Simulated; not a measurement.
# Ru (P6_3/mmc): electron–phonon coupling and resistivity, part 2 of 3

Question: is the lattice of Ru (P6_3/mmc) stable, and if so, what are its coupling constant and resistivity?

DFT PBE, scalar-relativistic, plane waves, PAW.

So far. Step 2 (Relaxation): The largest force is now zero by symmetry and the largest stress component 0.014 GPa. Step 3 (Relaxing tightly for phonons): The largest force is now zero by symmetry and the largest stress component 0.0011 GPa, small enough for phonons. The relaxed cell has a = 2.720, c = 4.297 Å (conventional setting).

## 4. Phonons: q 2×2×2, k 6×6×4

Before any scattering is computed, the phonons show whether the structure is a minimum.

Contents of input.yaml:

```yaml
crystal:
  lattice:
    - [2.7196079816, 0.0, 0.0]
    - [-1.3598039908, 2.3552496004, 0.0]
    - [0.0, 0.0, 4.2965094293]
  atoms:
    - { symbol: Ru, position: [0.3333333333, 0.6666666667, 0.25] }
    - { symbol: Ru, position: [0.6666666667, 0.3333333333, 0.75] }
kpoints:
  mp_grid: { grid: [6, 6, 4] }
hamiltonian:
  xc: pbe
scf:
  occupations: { method: methfessel_paxton, width: 0.2 }
output:
  eigenvalues: true
phonons:
  method: dfpt
  qmesh: [2, 2, 2]
  temperatures: { t_max: 1000, t_step: 50 }
  qpath:
    path:
      - [[0.0, 0.0, 0.0], [0.5, 0.0, 0.0], [0.33333333, 0.33333333, 0.0], [0.0, 0.0, 0.0], [0.0, 0.0, 0.5], [0.5, 0.0, 0.5], [0.33333333, 0.33333333, 0.5], [0.0, 0.0, 0.5]]
      - [[0.5, 0.0, 0.5], [0.5, 0.0, 0.0]]
      - [[0.33333333, 0.33333333, 0.5], [0.33333333, 0.33333333, 0.0]]
    npoints: 10
```

Run with:

```bash
dft run input.yaml --threads 4 --pin off --max-ram 10240MiB --backend cpu --events-out ev --progress --plain --runs-dir out
```

Numbers of over 12 decimals in the logs are rounded to 6 here.

The program printed:

```text
[...]
Crystal: 2 atoms, lattice volume = 27.521 Å³
Basis set: ecut = 420 eV, 537 PW (Γ), exchange–correlation on 40×40×60 points (8 copies of the dense FFT grid, shifted against one another)
Bands: 20, of which v1, the nominal top of the filled ones, is band 16 counted from 1 (15 counted from 0)
Symmetry: 24 space group operations
k-points: 21 of 144
[...]
SCF iter   1: F=—  HF=-11757.304838 eV  |F-HF|=—  |Δ(HF+E_count)|=         —  Δρ=7.04e-3  dr2=2.76e-3  ethr=1.77e-3  ⟨swp⟩=5.0  Hψ=3709  notcnv=0  defer=5
automatic band count: the SCF goes on with 24 bands, as 20 were too few: the levels above may hold too much charge
[...]
SCF iter   2: F=—  HF=-11757.306753 eV  |F-HF|=—  |Δ(HF+E_count)|=   1.92e-3  S|Δr|=    0.00e0  Δρ=4.08e-3  dr2=9.84e-4  ethr=8.64e-6  ⟨swp⟩=2.0  Hψ=878  notcnv=0  defer=5
[...]
SCF iter   8: F=-11757.307807 eV  HF=-11757.307807 eV  |F-HF|=3.64e-12  |Δ(HF+E_count)|=  1.40e-10  S|Δr|=    0.00e0  Δρ=1.52e-7  dr2=1.50e-12  ethr=1.00e-12  ⟨swp⟩=7.7  Hψ=2334  notcnv=0
SCF 1 converged in 8 iterations: F = -11757.307807 eV  dr2 = 1.50e-12
[...]
NSCF: frozen V_eff on 21 k-points
[...]
DFPT response loops at q = (0, 0, 0) (fractional): preconditioner auto → Kerker (q_TF=auto, 2.798 Å⁻¹) (partly filled bands, converged f_vac=0.000); β = 1.00, the filter's whole step (`scf.mixing.beta` (0.50) is not read by the response loops under this deck's `scf.mixing.preconditioner`; to damp them name `kerker` or `kerker_dos`, under which they read `scf.mixing.beta`, and type it under 1.00, their step now; both keys bind the ground state too); Broyden in place of MSR1
[...]
SCF converged after 8 iterations
Stability not checked: this state was not tested for a lower state beside it, because cold or Methfessel-Paxton smearing, or corrected tetrahedra, fill the levels in a way that the test cannot read (fill_not_monotonic; see scf.lower_state_search)
Free energy (F): -11757.307807 eV
[...]
Internal energy: -11757.303462 eV  (E = F + TS)
E sigma→0 (E₀):  -11757.306721 eV
Entropy (-TS):   -0.004346 eV (-2.173 meV/atom)
Fermi energy:    23.378732 eV
[...]
--- Band table (eV; the first three rows and the last of 21) ---
  k-point 0: bands = [... 12 lower, 20.7756, 21.2649, 21.2649, 21.7642, 21.7642, 24.3006, 24.3006, 24.4350, ... 4 higher]
  k-point 1: bands = [... 12 lower, 20.4807, 20.9186, 20.9186, 22.5201, 22.5201, 22.5987, 24.2695, 24.2695, ... 4 higher]
  k-point 2: bands = [... 12 lower, 20.4263, 20.4263, 20.4757, 20.4757, 23.6726, 23.6726, 23.6726, 23.6726, ... 4 higher]
  k-point 20: bands = [... 12 lower, 20.4674, 20.4674, 21.9816, 21.9816, 24.3343, 24.3343, 31.4573, 31.4573, ... 4 higher]
--- Phonons (Γ-DFPT): 2 representative perturbations + reference (Σ response iterations 6) ---
  ASR residual: 5.689e-5 → 0.000e0 eV/Å²; symmetrization residual: 1.513e-12 eV/Å²
  ASR residual per site (eV/Å²): 5.69e-5 5.69e-5
  Γ frequencies (cm⁻¹): 0.00 0.00 0.00 181.43 181.43 211.10
--- Phonons (arbitrary-q DFPT): 4 irreducible q on the 2×2×2 mesh ---
  q = [0.0000, 0.0000, 0.0000] (star 1, of the zone-centre solve; hermiticity 5.49e-14, symmetrization 1.82e-13): -0.00 0.00 0.00 181.43 181.43 211.10
  q = [0.0000, 0.0000, -0.5000] (star 1, 2 solved perturbations in 60 linear systems a pass and spin channel, the states on 39 of 144 k-point pairs; hermiticity 3.31e-11, symmetrization 1.65e-11): 133.97 133.97 133.97 133.97 178.00 178.00
  q = [0.0000, -0.5000, 0.0000] (star 3, 3 solved perturbations on 39 of 144 k-point pairs; hermiticity 1.93e-5, symmetrization 1.06e-4): 119.54 140.97 149.53 172.02 195.09 200.97
[...]
sum rule: each row above includes the acoustic sum rule's correction from the zone centre's row sums; it moved no ω² by more than (0.39 cm⁻¹)²
  mesh force constants: q→R imaginary residual 1.83e-17; ASR residual 5.689e-5 → 0.000e0 eV/Å²; symmetrization residual 1.421e-14 eV/Å²
  interpolated dispersion: 93 rows × 6 modes
  density of states and harmonic sums: on the 26×26×14 q-mesh, interpolated from the force constants of a 2×2×2 supercell (no non-analytic term)
  largest difference from the sums on the solved wave vectors: F 7.82e-2 eV, S 1.10e-4 and C_V 3.23e-5 eV/K
  zero-point energy: 0.059675 eV/cell   skipped modes (ω ≤ 0): 3   left out of the sums: 5.28e-5 of the cell's modes: C_V's classical limit lies that fraction below 3 k_B per atom; for a crystal, a wire or a layer, F and S can be off by more, and a phonons.interpolated_qmesh denser along its periods is the remedy for the sampling
```

Wall time 5.9 s (4 threads of Arm Neoverse V2, shared host); peak memory 0.41 GiB.

Reading the cycles: dr2 is the Hartree energy of the density residual (eV), the measure of convergence; HF is the Harris–Foulkes estimate of the energy, which meets the free energy F at convergence.

This step gave:

- zero point energy: 0.05968 eV/cell
- share of imaginary modes in the plain interpolation between solved wavevectors: 0
- highest frequency, solved or plainly interpolated: 232.1 cm⁻¹
- Debye temperature (second moment): 308 K

Solved on the 2×2×2 mesh alone; all other wavevectors are interpolated. Phonon branches along the path, in cm⁻¹:

```tsv
point	branch 1	branch 2	branch 3	branch 4	branch 5	branch 6
Γ	0	0	0	181	181	211
halfway	84	94	117	186	192	192
M	120	141	150	172	195	201
halfway	129	143	147	173	189	208
K	139	145	145	180	180	213
halfway	97	105	128	179	192	196
Γ	0	0	0	181	181	211
halfway	75	75	106	170	170	207
A	134	134	134	134	178	178
halfway	126	126	152	152	208	208
L	124	124	168	168	232	232
halfway	118	118	176	176	232	232
H	115	115	183	183	232	232
halfway	123	123	159	159	214	214
A	134	134	134	134	178	178
jump to L	124	124	168	168	232	232
halfway	127	132	136	192	209	216
M	120	141	150	172	195	201
jump to H	115	115	183	183	232	232
halfway	124	124	154	205	212	212
K	139	145	145	180	180	213
```

The phonon branches as a text plot (rows in cm⁻¹):

```
    227 |                               **********       *   *
    218 |            *                 *          **     **   *
    208 |**       *** ***   *****     *             *     **   **
    198 |  *******       * *     *                   *     *****
    189 |  **     **  *******     * **                *  ***
    179 |**  *      ***      ***   *         *****     **       *
    169 |     * ****   * *      * *      ****     *         **
    160 |      *        *        *     **          *          *
    150 |     * ***** ** *            *             *    *  *  *
    140 |       ********         ** **               **   ***   *
    131 |    * *  **   **          ***               *******   *
    121 |     * **      **        *   ********   ****    *  ***
    111 |    ***         **                   ***
    102 |                       **
     92 |   **            *
     82 |   *             **
     73 |  **              *    *
     63 |  *               *
     53 | **                *
     44 | *                 *  *
     34 | *                  * *
     24 |*                   *
     15 |*
      5 |                     *
         Γ      M    K        Γ   A       L    H       A|L M|H  K
```

Lowest modes at the softest wavevector of the mesh. Modes at q = (0.000, 0.500, 0.000):

```tsv
mode	frequency (cm⁻¹)
1	119.5
2	141.0
3	149.5
4	172.0
5	195.1
6	201.0
```

Displacements in mode 1 (119.5 cm⁻¹), the largest set to 1, in the home cell:
```
Ru1 -1.00  0.00  0.00
Ru2 -1.00  0.00  0.00
```

Displacements in mode 5 (195.1 cm⁻¹), the largest set to 1, in the home cell:
```
Ru1  0.00 -1.00  0.00
Ru2  0.00 -1.00  0.00
```

Among the solved wavevectors the lowest mode, translations apart, is 120 cm⁻¹, so these are real on this k mesh.

## 5. Electron–phonon run: q 2×2×2, k 6×6×4, scattering 12×12×8

A first run on coarse meshes.

input.yaml: that of step 4 with these lines changed.

```diff
@@ -26 +26,6 @@
     npoints: 10
+  electrical_resistivity:
+    mesh: [12, 12, 8]
+    temperatures: [20.0, 50.0, 80.0, 100.0, 150.0, 200.0, 273.0, 300.0, 400.0, 500.0, 600.0, 800.0]
+  superconductivity: { mesh: [12, 12, 8], eliashberg_equations: false }
+  electron_occupations: "off"
```

The program printed:

```text
[...]
Crystal: 2 atoms, lattice volume = 27.521 Å³
Basis set: ecut = 420 eV, 537 PW (Γ), exchange–correlation on 40×40×60 points (8 copies of the dense FFT grid, shifted against one another)
Bands: 20, of which v1, the nominal top of the filled ones, is band 16 counted from 1 (15 counted from 0)
Symmetry: 24 space group operations
k-points: 21 of 144
[...]
SCF iter   1: F=—  HF=-11757.304838 eV  |F-HF|=—  |Δ(HF+E_count)|=         —  Δρ=7.04e-3  dr2=2.76e-3  ethr=1.77e-3  ⟨swp⟩=5.0  Hψ=3709  notcnv=0  defer=5
[...]
SCF iter   8: F=-11757.307807 eV  HF=-11757.307807 eV  |F-HF|=3.64e-12  |Δ(HF+E_count)|=  1.40e-10  S|Δr|=    0.00e0  Δρ=1.52e-7  dr2=1.50e-12  ethr=1.00e-12  ⟨swp⟩=7.7  Hψ=2334  notcnv=0
SCF 1 converged in 8 iterations: F = -11757.307807 eV  dr2 = 1.50e-12
[...]
Bands: 24, of which v1, the nominal top of the filled ones, is band 16 counted from 1 (15 counted from 0)
SCF iter   1: F=—  HF=-11757.304838 eV  |F-HF|=—  |Δ(HF+E_count)|=         —  Δρ=7.04e-3  dr2=2.76e-3  ethr=1.77e-3  ⟨swp⟩=5.0  Hψ=2075  notcnv=0  defer=5
[...]
SCF iter   8: F=-11757.307807 eV  HF=-11757.307807 eV  |F-HF|=3.64e-12  |Δ(HF+E_count)|=  1.40e-10  S|Δr|=    0.00e0  Δρ=1.52e-7  dr2=1.51e-12  ethr=1.00e-12  ⟨swp⟩=3.0  Hψ=1126  notcnv=0
SCF 2 converged in 8 iterations: F = -11757.307807 eV  dr2 = 1.51e-12
[...]
SCF converged after 8 iterations
[...]
Free energy (F): -11757.307807 eV
[...]
Internal energy: -11757.303462 eV  (E = F + TS)
E sigma→0 (E₀):  -11757.306721 eV
Entropy (-TS):   -0.004346 eV (-2.173 meV/atom)
Fermi energy:    23.378732 eV
[...]
--- Band table (eV; the first three rows and the last of 21) ---
  k-point 0: bands = [... 12 lower, 20.7756, 21.2649, 21.2649, 21.7642, 21.7642, 24.3006, 24.3006, 24.4350, ... 4 higher]
  k-point 1: bands = [... 12 lower, 20.4807, 20.9186, 20.9186, 22.5201, 22.5201, 22.5987, 24.2695, 24.2695, ... 4 higher]
  k-point 2: bands = [... 12 lower, 20.4263, 20.4263, 20.4757, 20.4757, 23.6726, 23.6726, 23.6726, 23.6726, ... 4 higher]
  k-point 20: bands = [... 12 lower, 20.4674, 20.4674, 21.9816, 21.9816, 24.3343, 24.3343, 31.4573, 31.4573, ... 4 higher]
[...]
ASR residual: 9.231e-5 → 0.000e0 eV/Å²; symmetrization residual: 1.513e-12 eV/Å²
  ASR residual per site (eV/Å²): 9.23e-5 9.23e-5
  Γ frequencies (cm⁻¹): 0.00 0.00 0.00 181.43 181.43 211.09
--- Phonons (arbitrary-q DFPT): 4 irreducible q on the 2×2×2 mesh ---
[...]
interpolated dispersion: 93 rows × 6 modes
[...]
--- Electrical resistivity: potentials and phonons of a 2×2×2 supercell ---
  scattering by harmonic phonons alone, with no dipole-dipole term; scattering by other electrons, impurities, surfaces and spin disorder is left out, and so is spin–orbit coupling
  the resistivity is that of a variational response, whose dependence on the energy is improved iteratively
  at the Fermi level of each mesh (of a tensor a third of its trace):
           mesh   spin    states/(eV spin)  plasma energy (eV)         λ      λ_tr    ħω_log (meV)
        12×12×8                     0.7906              8.2960    0.6467    0.6626          18.233
          6×6×4                     0.8921              8.6671    0.6876    0.7467          18.278
  resistivity on the deck's mesh, µΩ·cm:
     T (K)       trace/3  mesh converged            xx            yy            zz    lowest order   relaxation time
     20.00     4.0024e-3              no     4.4550e-3     4.4550e-3     3.0971e-3       8.0711e-3         5.5661e-3
     50.00     3.6656e-1              no     4.1417e-1     4.1417e-1     2.7132e-1       5.4515e-1         3.8086e-1
     80.00      1.4817e0              no      1.6850e0      1.6850e0      1.0752e0        1.7854e0          1.4708e0
    100.00      2.3982e0              no      2.7324e0      2.7324e0      1.7296e0        2.7182e0          2.3548e0
    150.00      4.6998e0              no      5.3631e0      5.3631e0      3.3732e0        5.0400e0          4.5744e0
    200.00      6.8762e0              no      7.8461e0      7.8461e0      4.9362e0        7.2706e0          6.6775e0
    273.00      9.9039e0              no      1.1294e1      1.1294e1      7.1233e0        1.0413e1          9.6059e0
    300.00      1.0998e1              no      1.2539e1      1.2539e1      7.9163e0        1.1553e1          1.0664e1
    400.00      1.4988e1              no      1.7073e1      1.7073e1      1.0817e1        1.5723e1          1.4522e1
    500.00      1.8922e1              no      2.1538e1      2.1538e1      1.3692e1        1.9841e1          1.8326e1
    600.00      2.2831e1              no      2.5966e1      2.5966e1      1.6560e1        2.3934e1          2.2100e1
    800.00      3.0614e1              no      3.4765e1      3.4765e1      2.2310e1        3.2090e1          2.9610e1
  mean free path at 20 K (of a tensor a third of its trace): 15256 nm by what each carries, 12929 by the Fermi surface alone
  Hall coefficient in a weak field at 20 K (a third of the trace): 6.592e-11 m³/C (as a tensor it moves by 38.4 % between the two finest meshes); by each state's relaxation time: 1.076e-10 m³/C; by a constant relaxation time: 9.337e-11 m³/C
[...]
the resistivity times a path that all electrons share, by the Fermi surface of the deck's mesh alone (a third of the trace): 5.201e-16 Ω·m²
  not converged in the mesh (λ; λ_tr; the resistivity at 20 K by 26.01 %; the resistivity at 50 K by 10.84 %; the resistivity at 80 K by 13.57 %; the resistivity at 100 K by 14.39 %; the resistivity at 150 K by 15.17 %; the resistivity at 200 K by 15.43 %; the resistivity at 273 K by 15.61 %; the resistivity at 300 K by 15.65 %; the resistivity at 400 K by 15.72 %; the resistivity at 500 K by 15.73 %; the resistivity [...]
  vibrations of 8 cells: unjudged by the run; compare a larger repeat
  the changes of the potential over all sites missed a rigid shift's by 0.00 % (the site terms' by 0.01 %)
  between the force constants' wavevectors the phonons are obtained by Fourier interpolation alone: phonons.electron_occupations is off
--- Superconductivity: potentials and phonons of a 2×2×2 supercell ---
  pairing by harmonic phonons, in the closed forms alone; spin fluctuations are left out, and so is spin–orbit coupling
           mesh         λ    ħω_log (meV)  μ* declared at (meV)
        12×12×8    0.6467          18.233               19.563
          6×6×4    0.6876          18.278               19.501
  λ by the species' shares of the modes' patterns: Ru 0.6467
  transition temperature on the deck's mesh (K), isotropic and anisotropic, restricted to the Fermi surface (FSR) and over the full bandwidth (FBW), and the last with the density of states resolved in a narrower window:
        μ*   McMillan   Allen–Dynes      iso. FSR      iso. FBW    aniso. FSR    aniso. FBW  narrow window
      0.08      7.162         7.397             -             -             -             -              -
      0.10      6.000         6.179             -             -             -             -              -
      0.12      4.922         5.058             -             -             -             -              -
      0.13      4.419         4.535             -             -             -             -              -
      0.14      3.940         4.040             -             -             -             -              -
      0.16      3.062         3.134             -             -             -             -              -
      0.20      1.648         1.681             -             -             -             -              -
  not judged without the Eliashberg equations: between neighbouring meshes, the two finest first, λ moves by 6.33 %
  vibrations of 8 cells: unjudged by the run; compare a larger repeat
[...]
```

Run time: 58 s. Hardware: 4 threads; peak memory 0.81 GiB.

Numbers from this step:

| Item | Value |
| --- | --- |
| resistivity at 300 K | 11 μΩ cm, mean of the axes |
| coupling constant λ | 0.6467 |
| density of states at the Fermi level | 0.7906 states/eV a spin and cell |
| log mean phonon energy ħω_log | 18.23 meV |
| transport coupling constant λ_tr | 0.6873, 0.6873, 0.6133 (xx, yy, zz) |
| Drude plasma energy | 7.714, 7.714, 9.351 eV (xx, yy, zz) |
| resistivity times mean free path | 5.887, 5.887, 3.827 × 10⁻¹⁶ Ω m² (xx, yy, zz) |
| second-moment phonon energy ħω₂ | 19.56 meV |
| coupling λ by branch | 0.146, 0.123, 0.13, 0.0953, 0.0747, 0.0776 (branches by rank of frequency) |

Phonon-limited, linearised Boltzmann equation on a 12x12x8 mesh. The resistivity by temperature; values in μΩ cm:

```tsv
temperature (K)	along x	along z
20	0.00445	0.00310
50	0.414	0.271
80	1.69	1.07
100	2.73	1.73
150	5.36	3.37
200	7.85	4.94
273	11.3	7.12
300	12.5	7.92
400	17.1	10.8
500	21.5	13.7
600	26.0	16.6
800	34.8	22.3
```

By its own test the run is not converged in the mesh. λ = 0.647 and 11 μΩ cm at 300 K. The run's own test puts 16 % between its two finest meshes on the component of the resistivity at 300 K that moves most, so it is not converged.

## 6. Electron–phonon run: q 3×3×2, k 9×9×6, scattering 18×18×8

The next rung changes the q mesh, which sets the reach of the force constants and couplings; the k mesh of the density and its response; the scattering mesh, which samples the Fermi surface; the phonon self-energy between the q points, now taken in.

input.yaml, the sections that differ from step 5:

```yaml
kpoints:
  mp_grid: { grid: [9, 9, 6] }
phonons:
  method: dfpt
  qmesh: [3, 3, 2]
  temperatures: { t_max: 1000, t_step: 50 }
  qpath:
    path:
      - [[0.0, 0.0, 0.0], [0.5, 0.0, 0.0], [0.33333333, 0.33333333, 0.0], [0.0, 0.0, 0.0], [0.0, 0.0, 0.5], [0.5, 0.0, 0.5], [0.33333333, 0.33333333, 0.5], [0.0, 0.0, 0.5]]
      - [[0.5, 0.0, 0.5], [0.5, 0.0, 0.0]]
      - [[0.33333333, 0.33333333, 0.5], [0.33333333, 0.33333333, 0.0]]
    npoints: 10
  electrical_resistivity:
    mesh: [18, 18, 8]
    temperatures: [20.0, 50.0, 80.0, 100.0, 150.0, 200.0, 273.0, 300.0, 400.0, 500.0, 600.0, 800.0]
  superconductivity: { mesh: [18, 18, 8] }
# crystal, hamiltonian, scf, output: as in step 5
```

The program printed:

```text
[...]
Crystal: 2 atoms, lattice volume = 27.521 Å³
Basis set: ecut = 420 eV, 537 PW (Γ), exchange–correlation on 40×40×60 points (8 copies of the dense FFT grid, shifted against one another)
Bands: 20, of which v1, the nominal top of the filled ones, is band 16 counted from 1 (15 counted from 0)
Symmetry: 24 space group operations
k-points: 48 of 486
[...]
gaps at the Fermi level over the full bandwidth under μ* = 0.1, 0.570 K: 0.133 to 0.418 meV
[...]
not converged in the mesh (the transition temperature): between neighbouring meshes, the two finest first, λ moves by 1.98 % and the anisotropic transition temperature over the full bandwidth at μ* = 0.13 by 11.39 %; converged means that the two finest part by at most 2.00 % and 5.00 %
  vibrations of 18 cells: unjudged by the run; compare a larger repeat
[...]
[key lines of the parts left out:]
SCF converged after 8 iterations
Free energy (F): -11757.392430 eV
Fermi energy:    23.177195 eV
```

The job ended after 4.1 min (4 threads; peak memory 2.9 GiB).

Numbers from this step:

```yaml
zero_point_energy: 0.07392 eV/cell
highest_frequency_solved_or_plainly_interpolated: 272.2 cm⁻¹
debye_temperature_second_moment: 378 K
resistivity_at_300_k: 6.985 μΩ cm, mean of the axes
coupling_constant_lambda: 0.4592
density_of_states_at_the_fermi_level: 0.8265 states/eV a spin and cell
log_mean_phonon_energy_omega_log: 23 meV
transport_coupling_constant_lambda_tr: 0.4894, 0.4894, 0.4458 (xx, yy, zz)
drude_plasma_energy: 8.176, 8.176, 9.329 eV (xx, yy, zz)
resistivity_times_mean_free_path: 5.308, 5.308, 3.856 × 10⁻¹⁶ Ω m² (xx, yy, zz)
second_moment_phonon_energy_omega: 23.9 meV
coupling_lambda_by_branch: 0.0883, 0.0839, 0.084, 0.0718, 0.0697, 0.0615 (branches by rank of frequency)
```

By its own test the run is not converged in the mesh. λ = 0.459 and 6.99 μΩ cm at 300 K, against 0.647 and 11 in the run with q 2×2×2, k 6×6×4, scattering 12×12×8 (-29.0 % and -36.5 %). N(E_F) moves by +4.5 % and the coupling-weighted phonon energy by +22.2 %; λ goes as N/ω², which would give -30.0 % if the matrix elements stayed. The run's own test puts 14 % between its two finest meshes on the component of the resistivity at 300 K that moves most.

[end of part 2 of 3]

[Logs are printed without paths, hosts, clocks, repeated set-up lines and the standing remarks that a program may print on its own settings, such as how far it seeks lower states.]

[Hosts, paths, dates, database ids (printed as entryN), source tags and the programs' standing remarks are cut or masked in the printed files.]
